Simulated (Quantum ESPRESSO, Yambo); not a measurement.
SnSeS (1T monolayer (Janus)), treated twice.

The cell holds 3 atoms: 1 Sn, 1 S and 1 Se. Cell: a = 3.789 Å, b = 3.789 Å, c = 15.000 Å, α = 90.0°, β = 90.0°, γ = 120.0°. Vacuum lies along c.

```xyz
3
Lattice="3.7895 0.0000 0.0000 -1.8947 3.2818 0.0000 0.0000 0.0000 15.0000" Properties=species:S:1:pos:R:3
Sn    0.0000    0.0000    7.5516
S     0.0000    2.1878    9.0121
Se    1.8947    1.0939    5.9363
```

The structure was relaxed with PBE. The runs that relaxed it are not among those shown.

The first (Yambo, G0W0 on PBE, norm-conserving files, 6×6×1 mesh, 113 bands, screening to 108.8 eV, Godby-Needs plasmon pole) moved the gap on the mesh from 0.96 eV to 2.17 eV.

Question: What gap does the second give (Yambo, evGW0 on PBE, norm-conserving files, 6×6×1 mesh, 113 bands, screening to 108.8 eV, Godby-Needs plasmon pole, carried to self-consistency)?

2.35 eV, that is +0.19 eV from the first. Updating the levels in G widens the gap a little.

The many-body steps are scalar-relativistic: spin-orbit coupling is not in them.

Wall times in the study that this comes from, which may hold more runs than are used here (PBE, SnSeS, 3 atoms, cutoff 104 Ry), all on 4 MPI ranks of Arm Neoverse V1, shared host:

| program | run | k-mesh | bands | wall time |
| --- | --- | --- | --- | --- |
| Quantum ESPRESSO's pw.x | SCF | 9×9×1 | – | 48 s |
| Quantum ESPRESSO's pw.x | states at fixed density | 6×6×1 | 113 | 56 s |

Each time is that of one step. Some steps read the files of earlier runs, which need not all be listed here.

[Paths, hosts, dates, memory and timing lines, banners, echoed tables and standing remarks are left out of the program output.]

[Logs are printed without paths, hosts, clocks, repeated set-up lines and the standing remarks that a program may print on its own settings, such as how far it seeks lower states.]

[Runs of the session that timed out or met a known fault of the program may be left out.]

[Hosts, paths, dates, database ids (printed as entryN), source tags and the programs' standing remarks are cut or masked in the printed files.]

[This study's Quantum ESPRESSO runs used version 7.5.]
